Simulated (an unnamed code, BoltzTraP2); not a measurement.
# Strain and the band edges of NaAgBr2 (invented, alpha-NaFeO2 type)

Aim: how do the band edges of NaAgBr2 (invented, alpha-NaFeO2 type) move and split under small strains? The cell was relaxed beforehand at this level; its volume lies 13.6 % under that of the starting entry.

Main program and level: unnamed code; DFT PBEsol, scalar-relativistic, plane waves, PAW.

## 1. The starting structure

The structure is trigonal, space group R-3m (No. 166). Conventional cell: a = 4.144 Å, b = 4.144 Å, c = 19.685 Å, α = 90.00°, β = 90.00°, γ = 120.00°. Na has 6 Br at 2.95 Å nearest. Ag has 6 Br at 2.85 Å nearest. Nearest to Br lie 3 Ag at 2.85 Å and 3 Na at 2.95 Å. Farther neighbours and most contacts between anions are not listed.

Structure file:

```cif
data_structure
_symmetry_space_group_name_H-M 'P 1'
_symmetry_Int_Tables_number 1
_cell_length_a 6.9842
_cell_length_b 6.9842
_cell_length_c 6.9842
_cell_angle_alpha 34.515
_cell_angle_beta 34.515
_cell_angle_gamma 34.515
_cell_volume 97.58
loop_
_atom_site_label
_atom_site_type_symbol
_atom_site_fract_x
_atom_site_fract_y
_atom_site_fract_z
_atom_site_occupancy
Na1 Na 0.00000 0.00000 0.00000 1
Ag2 Ag 0.50000 0.50000 0.50000 1
Br3 Br 0.24534 0.24534 0.24534 1
Br4 Br 0.75466 0.75466 0.75466 1
```

## 2. Tight relaxation

The runs that follow take small differences, which need a base closer to rest than an ordinary relaxation gives.

The input, input.yaml:

```yaml
crystal:
  lattice:
    - [2.0719596399, 1.1962464559, 6.5616492657]
    - [-2.0719596399, 1.1962464559, 6.5616492657]
    - [0.0, -2.3924929117, 6.5616492657]
  atoms:
    - { symbol: Na, position: [1.0, 0.0, 0.0] }
    - { symbol: Ag, position: [0.5, 0.5, 0.5] }
    - { symbol: Br, position: [0.2453352036, 0.2453352036, 0.2453352036] }
    - { symbol: Br, position: [0.7546647964, 0.7546647964, 0.7546647964] }
kpoints:
  mp_grid: { grid: [9, 9, 9] }
hamiltonian:
  xc: pbesol
scf:
  occupations: { method: fixed }
output:
  forces: true
  stress: true
  eigenvalues: true
relax:
  adjacent_minimum: "off"
  f_tol: 0.001
  max_steps: 60
  cell: { stress_tol: 0.01 }
```

Command:

```
> dft run input.yaml --threads 2 --pin off --max-ram 5120MiB --backend cpu --events-out ev --progress --plain --runs-dir out
```

Numbers of over 12 decimals in the logs are rounded to 6 here.

The program printed:

```text
[...]
cell:  # Å, volume = 97.5812 Å³
    - [2.071960, 1.196246, 6.561649]
    - [-2.071960, 1.196246, 6.561649]
    - [0.0, -2.392493, 6.561649]
  atoms:
    - { symbol: Na, position: [1.0, 0.0, -5.551115123125783e-17] }
    - { symbol: Ag, position: [0.5, 0.5, 0.500000] }
    - { symbol: Br, position: [0.245335, 0.245335, 0.245335] }
    - { symbol: Br, position: [0.754665, 0.754665, 0.754665] }
[key lines of the parts left out:]
SCF converged after 6 iterations
Free energy (F): -14474.673967 eV
Fermi energy:    5.171545 eV
P = ⅓ Tr σ = 0.0020 GPa (0.020 kbar)
```

It took 10 s on 2 threads of Intel Xeon Platinum 8488C (Sapphire Rapids), shared host; peak memory 0.54 GiB.

Little changed from the start: no atom moved by 0.005 Å and no cell edge by 0.1 %.

Numbers from this step:

| Property | Result |
| --- | --- |
| free energy | -14474.6740 eV |
| pressure | 0.001995 GPa |
| energy per atom | -3618.6685 eV |
| volume per atom | 24.40 Å³ |
| VBM k | 0.4444, 0.4444, 0.4444 |
| CBM k | 0, 0, 0 |
| gap on the ground-state mesh | 2.001 eV |
| direct gap on the ground-state mesh | 2.107 eV |

## 3. Effective masses

Central differences along 13 directions give the curvature at each extremum. Two step lengths are used, which the caption names.

input.yaml, the sections that differ from step 2:

```yaml
scf:
  occupations: { method: gaussian, width: 0.01 }
  n_extra_bands: 10
output:
  eigenvalues: true
  eigenstates:
    kpoints:
      - [0.0, 0.0, 0.0]
      - [0.002638101, -0.002638101, 0.0]
      - [0.001523108, 0.001523108, -0.003046217]
      - [0.008354551, 0.008354551, 0.008354551]
      - [0.002942419, -0.000788419, -0.002154]
      - [0.000788419, -0.002942419, 0.002154]
      - [0.007772979, 0.004042141, 0.00590756]
      - [-0.004042141, -0.007772979, -0.00590756]
      [... 151 more points cut here ...]
checkpoint:
  read: start.run
  write: ck
  compress: false
  write_wavefunctions: false
  write_every: 100000
# crystal, kpoints, hamiltonian: as in step 2
# relax: removed
```

The program printed:

```text
Warning: checkpoint.read: basis.xc_grid differs: saved 2, current 1 (points along each axis for each point of the dense box; where the key is left out runs that use forces, runs that use the stress, dielectric runs by a finite field, finite-displacement phonons, runs of phonons.displacement_patterns under a GGA or a meta-GGA, phonons by method: dfpt, dielectric runs by the response, runs on support functions, runs on [...]
[...]
--- Band table (eV; the first three rows and the last of 85) ---
  k-point 0: bands = [... 17 lower, 3.8585, 4.0276, 5.0651, 5.0651, 7.1726, 9.5513, 12.6582, 12.6582, ... 6 higher]
  k-point 1: bands = [... 17 lower, 3.8843, 3.9587, 4.8980, 5.0160, 7.6974, 9.9801, 11.8887, 12.8979, ... 6 higher]
  k-point 2: bands = [... 17 lower, 3.7305, 3.8452, 4.7052, 4.9380, 8.7323, 10.5630, 11.4691, 13.1503, ... 6 higher]
  k-point 84: bands = [... 17 lower, 3.7553, 3.9213, 4.8791, 5.1332, 8.9356, 9.7826, 12.3902, 12.5814, ... 6 higher]
[key lines of the parts left out:]
SCF converged after 2 iterations
Free energy (F): -14474.674011 eV
Fermi energy:    6.172119 eV
```

Wall time 11 s (2 threads); peak memory 0.53 GiB; 22 s of CPU time.

Numbers from this step:

```yaml
gap: 1.998 eV
least_direct_gap_at_the_extrema: 2.107 eV
```

Principal masses from central differences at 0.008 and 0.03 1/Å; none where several bands meet, where no mass tensor could be fitted or where the gap at the point is too small for a parabola. Band extrema:

```csv
band,point,k1,k2,k3,valleys in the zone,degeneracy,E - E_VBM (eV),direct gap there (eV),m1 (m_e),m2 (m_e),m3 (m_e),DOS mass of one valley (m_e),conductivity mass (m_e),non-parabolicity (1/eV)
conduction,Γ,0,0,0,1,1,1.998,2.107,0.249,0.249,0.252,0.25,0.25,-
valence,T,-0.5,-0.5,-0.5,1,2,0,3.521,-,-,-,-,-,-
valence,F,0,-0.5,-0.5,3,1,-0.0736,3.443,0.604,2.22,8.63,2.26,1.35,-
```

The refined gap is 1.998 eV, 3 meV under the value on the ground-state mesh, which misses an extremum.

## 4. Strained cell: uniform, +0.5 %

Uniform scaling of the cell gives the volume potentials and the stiffness against it.

The cell differs from the one that the last finished run ended in (a 6.984 → 7.019 Å, b 6.984 → 7.019 Å, c 6.984 → 7.019 Å).

The input, input.yaml:

```yaml
crystal:
  lattice:
    - [2.0823194381, 1.2022276882, 6.594457512]
    - [-2.0823194381, 1.2022276882, 6.594457512]
    - [0.0, -2.4044553763, 6.594457512]
  atoms:
    - { symbol: Na, position: [1.0, 0.0, 0.0] }
    - { symbol: Ag, position: [0.5, 0.5, 0.5] }
    - { symbol: Br, position: [0.2453352036, 0.2453352036, 0.2453352036] }
    - { symbol: Br, position: [0.7546647964, 0.7546647964, 0.7546647964] }
kpoints:
  mp_grid: { grid: [6, 6, 6] }
hamiltonian:
  xc: pbesol
scf:
  occupations: { method: gaussian, width: 0.01 }
  n_extra_bands: 8
output:
  forces: true
  stress: true
  eigenvalues: true
  eigenstates: { kpoints: [[0.0, 0.0, 0.0], [0.5, 0.5, 0.5]] }
  write_potential: true
  volumetric_format: npy
relax:
  adjacent_minimum: "off"
  f_tol: 0.002
  max_steps: 30
```

The program printed:

```text
[...]
--- Relaxed structure (3 steps of the walk, 3 accepted, 0 SCFs on fresh bases) ---
  F+E_penalty+E_count = -14474.67144694 eV   max|allowed force component| = 1.931e-6 eV/Å
  atoms:
    - { symbol: Na, position: [1.0, -5.551115123125783e-17, 0.0] }
    - { symbol: Ag, position: [0.5, 0.5, 0.5] }
    - { symbol: Br, position: [0.245001, 0.245001, 0.245001] }
    - { symbol: Br, position: [0.754999, 0.754999, 0.754999] }
[key lines of the parts left out:]
SCF converged after 5 iterations
Free energy (F): -14474.671447 eV
Fermi energy:    5.984463 eV
P = ⅓ Tr σ = -0.4670 GPa (-4.670 kbar)
```

It took 6.6 s on 2 threads; peak memory 0.47 GiB; 12 s of CPU time.

Relaxation path:

```csv
step,energy less that of the first step (eV),largest force component (eV/Å)
1,0.0000,0.0272
2,-0.0002,0.0076
3,-0.0002,0.0000
```

Forces are held to the 12 operations that the run works with; a distortion that breaks them can't arise in this run.

Final coordinates:

```cif
data_structure
_symmetry_space_group_name_H-M 'P 1'
_symmetry_Int_Tables_number 1
_cell_length_a 7.0191
_cell_length_b 7.0191
_cell_length_c 7.0191
_cell_angle_alpha 34.515
_cell_angle_beta 34.515
_cell_angle_gamma 34.515
_cell_volume 99.05
loop_
_atom_site_label
_atom_site_type_symbol
_atom_site_fract_x
_atom_site_fract_y
_atom_site_fract_z
_atom_site_occupancy
Na1 Na 0.00000 0.00000 0.00000 1
Ag2 Ag 0.50000 0.50000 0.50000 1
Br3 Br 0.24500 0.24500 0.24500 1
Br4 Br 0.75500 0.75500 0.75500 1
```

From the run's Fermi level; bands 1 to 21 are filled. Levels at the listed points:

```csv
k1,k2,k3,band 19 (eV),band 20 (eV),band 21 (eV),band 22 (eV),band 23 (eV),band 24 (eV)
0,0,0,-2.115,-1.09,-1.09,0.987,3.4,6.489
0.5,0.5,0.5,-2.415,-0.9871,-0.9871,2.49,3.171,6.228
```

The pressure is -0.47 GPa.

## 5. Strained cell: uniform, -0.5 %

The same strain reversed: the difference of the two runs gives the linear term.

The cell differs from the one that the last finished run ended in (a 7.019 → 6.949 Å, b 7.019 → 6.949 Å, c 7.019 → 6.949 Å).

input.yaml, as its differences from that of step 4:

```diff
@@ -2,5 +2,5 @@
   lattice:
-    - [2.0823194381, 1.2022276882, 6.594457512]
-    - [-2.0823194381, 1.2022276882, 6.594457512]
-    - [0.0, -2.4044553763, 6.594457512]
+    - [2.0615998417, 1.1902652236, 6.5288410194]
+    - [-2.0615998417, 1.1902652236, 6.5288410194]
+    - [0.0, -2.3805304471, 6.5288410194]
   atoms:
```

The program printed:

```text
[...]
Crystal: 4 atoms, lattice volume = 96.125 Å³
Basis set: ecut = 420 eV, 1857 PW (Γ), FFT grids on a1−a2, a2, −a2+a3, exchange–correlation on 60×96×60 points (8 copies of the dense FFT grid, shifted against one another)
Bands: 29, of which v1, the nominal top of the filled ones, is band 21 counted from 1 (20 counted from 0)
Symmetry: 12 space group operations
[...]
--- Relaxed structure (3 steps of the walk, 3 accepted, 0 SCFs on fresh bases) ---
  F+E_penalty+E_count = -14474.67127525 eV   max|allowed force component| = 1.732e-5 eV/Å
  atoms:
    - { symbol: Na, position: [1.0, 0.0, 0.0] }
    - { symbol: Ag, position: [0.5, 0.5, 0.500000] }
    - { symbol: Br, position: [0.245678, 0.245678, 0.245678] }
    - { symbol: Br, position: [0.754322, 0.754322, 0.754322] }
[key lines of the parts left out:]
SCF converged after 5 iterations
Free energy (F): -14474.671275 eV
Fermi energy:    6.367380 eV
P = ⅓ Tr σ = 0.5146 GPa (5.146 kbar)
```

Run time: 7.2 s. Hardware: 2 threads; peak memory 0.46 GiB; 14 s of CPU time.

Step by step:

```csv
step,energy less that of the first step (eV),largest force component (eV/Å)
1,0.0000,0.0303
2,-0.0002,0.0119
3,-0.0002,0.0000
```

The run keeps the 12 symmetry operations that it works with, so distortions that break them were not tested.

The relaxed structure:

```cif
data_structure
_symmetry_space_group_name_H-M 'P 1'
_symmetry_Int_Tables_number 1
_cell_length_a 6.9493
_cell_length_b 6.9493
_cell_length_c 6.9493
_cell_angle_alpha 34.515
_cell_angle_beta 34.515
_cell_angle_gamma 34.515
_cell_volume 96.12
loop_
_atom_site_label
_atom_site_type_symbol
_atom_site_fract_x
_atom_site_fract_y
_atom_site_fract_z
_atom_site_occupancy
Na1 Na 0.00000 0.00000 0.00000 1
Ag2 Ag 0.50000 0.50000 0.50000 1
Br3 Br 0.24568 0.24568 0.24568 1
Br4 Br 0.75432 0.75432 0.75432 1
```

From the run's Fermi level; bands 1 to 21 are filled. Levels at the listed points:

```csv
k1,k2,k3,band 19 (eV),band 20 (eV),band 21 (eV),band 22 (eV),band 23 (eV),band 24 (eV)
0,0,0,-2.178,-1.128,-1.128,1.012,3.355,6.479
0.5,0.5,0.5,-2.497,-1.012,-1.012,2.555,3.192,6.318
```

The pressure is 0.51 GPa.

From the first step to the last the energy fell by 0.000 eV, and the largest move was 0.007 Å (Br4 and 1 other atom alike).

## 6. Strained cell: along x, +0.5 %

A stretch along x gives the potentials and stresses for that axis.

The cell differs from the one that the last finished run ended in (a 6.949 → 6.987 Å, b 6.949 → 6.987 Å, c 6.949 → 6.984 Å).

input.yaml, as its differences from that of step 5:

```diff
@@ -2,5 +2,5 @@
   lattice:
-    - [2.0615998417, 1.1902652236, 6.5288410194]
-    - [-2.0615998417, 1.1902652236, 6.5288410194]
-    - [0.0, -2.3805304471, 6.5288410194]
+    - [2.0823194381, 1.1962464559, 6.5616492657]
+    - [-2.0823194381, 1.1962464559, 6.5616492657]
+    - [0.0, -2.3924929117, 6.5616492657]
   atoms:
```

The program printed:

```text
[...]
Crystal: 4 atoms, lattice volume = 98.069 Å³
Basis set: ecut = 420 eV, 1891 PW (Γ), FFT grids on a1−a2, a2, −a2+a3, exchange–correlation on 60×96×60 points (8 copies of the dense FFT grid, shifted against one another)
Bands: 29, of which v1, the nominal top of the filled ones, is band 21 counted from 1 (20 counted from 0)
Symmetry: 4 space group operations
[...]
--- Relaxed structure (3 steps of the walk, 3 accepted, 0 SCFs on fresh bases) ---
  F+E_penalty+E_count = -14474.67326697 eV   max|allowed force component| = 1.709e-3 eV/Å
  atoms:
    - { symbol: Na, position: [1.0, 0.0, 0.0] }
    - { symbol: Ag, position: [0.5, 0.5, 0.5] }
    - { symbol: Br, position: [0.245402, 0.245402, 0.244848] }
    - { symbol: Br, position: [0.754598, 0.754598, 0.755152] }
[key lines of the parts left out:]
SCF converged after 4 iterations
Free energy (F): -14474.673267 eV
Fermi energy:    6.112328 eV
P = ⅓ Tr σ = -0.1602 GPa (-1.602 kbar)
```

Run time: 10 s. Hardware: 2 threads; peak memory 0.52 GiB.

No atom moved by 0.005 Å in the relaxation.

From the run's Fermi level; bands 1 to 21 are filled. Levels at the listed points:

```csv
k1,k2,k3,band 19 (eV),band 20 (eV),band 21 (eV),band 22 (eV),band 23 (eV),band 24 (eV)
0,0,0,-2.13,-1.113,-1.1,0.9915,3.376,6.443
0.5,0.5,0.5,-2.444,-1.005,-0.9915,2.508,3.175,6.266
```

## 7. Strained cell: along x, -0.5 %

The opposite sign, so that central differences cancel the even orders.

The cell differs from the one that the last finished run ended in (γ 34.7 → 34.4°; other edges change by under 0.2 %).

input.yaml, as its differences from that of step 6:

```diff
@@ -2,4 +2,4 @@
   lattice:
-    - [2.0823194381, 1.1962464559, 6.5616492657]
-    - [-2.0823194381, 1.1962464559, 6.5616492657]
+    - [2.0615998417, 1.1962464559, 6.5616492657]
+    - [-2.0615998417, 1.1962464559, 6.5616492657]
     - [0.0, -2.3924929117, 6.5616492657]
```

The program printed:

```text
[...]
Crystal: 4 atoms, lattice volume = 97.093 Å³
Basis set: ecut = 420 eV, 1883 PW (Γ), FFT grids on a1−a2, a2, −a2+a3, exchange–correlation on 60×96×60 points (8 copies of the dense FFT grid, shifted against one another)
Bands: 29, of which v1, the nominal top of the filled ones, is band 21 counted from 1 (20 counted from 0)
Symmetry: 4 space group operations
[...]
--- Relaxed structure (3 steps of the walk, 3 accepted, 0 SCFs on fresh bases) ---
  F+E_penalty+E_count = -14474.67319545 eV   max|allowed force component| = 1.594e-3 eV/Å
  atoms:
    - { symbol: Na, position: [1.0, 0.0, 5.551115123125783e-17] }
    - { symbol: Ag, position: [0.5, 0.5, 0.5] }
    - { symbol: Br, position: [0.245295, 0.245295, 0.245802] }
    - { symbol: Br, position: [0.754705, 0.754705, 0.754198] }
[key lines of the parts left out:]
SCF converged after 4 iterations
Free energy (F): -14474.673195 eV
Fermi energy:    6.242320 eV
P = ⅓ Tr σ = 0.1746 GPa (1.746 kbar)
```

Run time: 13 s. Hardware: 2 threads; peak memory 0.52 GiB.

Hardly anything moved in the relaxation; the energy changed by under 0.2 meV an atom.

From the run's Fermi level; bands 1 to 21 are filled. Levels at the listed points:

```csv
k1,k2,k3,band 19 (eV),band 20 (eV),band 21 (eV),band 22 (eV),band 23 (eV),band 24 (eV)
0,0,0,-2.168,-1.124,-1.111,0.9998,3.373,6.466
0.5,0.5,0.5,-2.464,-1.014,-0.9998,2.53,3.182,6.272
```

[end of part 1 of 2]

[Launcher and loader lines and one remark on files are left out of these logs.]

[Logs are printed without paths, hosts, clocks, repeated set-up lines and the standing remarks that a program may print on its own settings, such as how far it seeks lower states.]

[Hosts, paths, dates, database ids (printed as entryN), source tags and the programs' standing remarks are cut or masked in the printed files.]
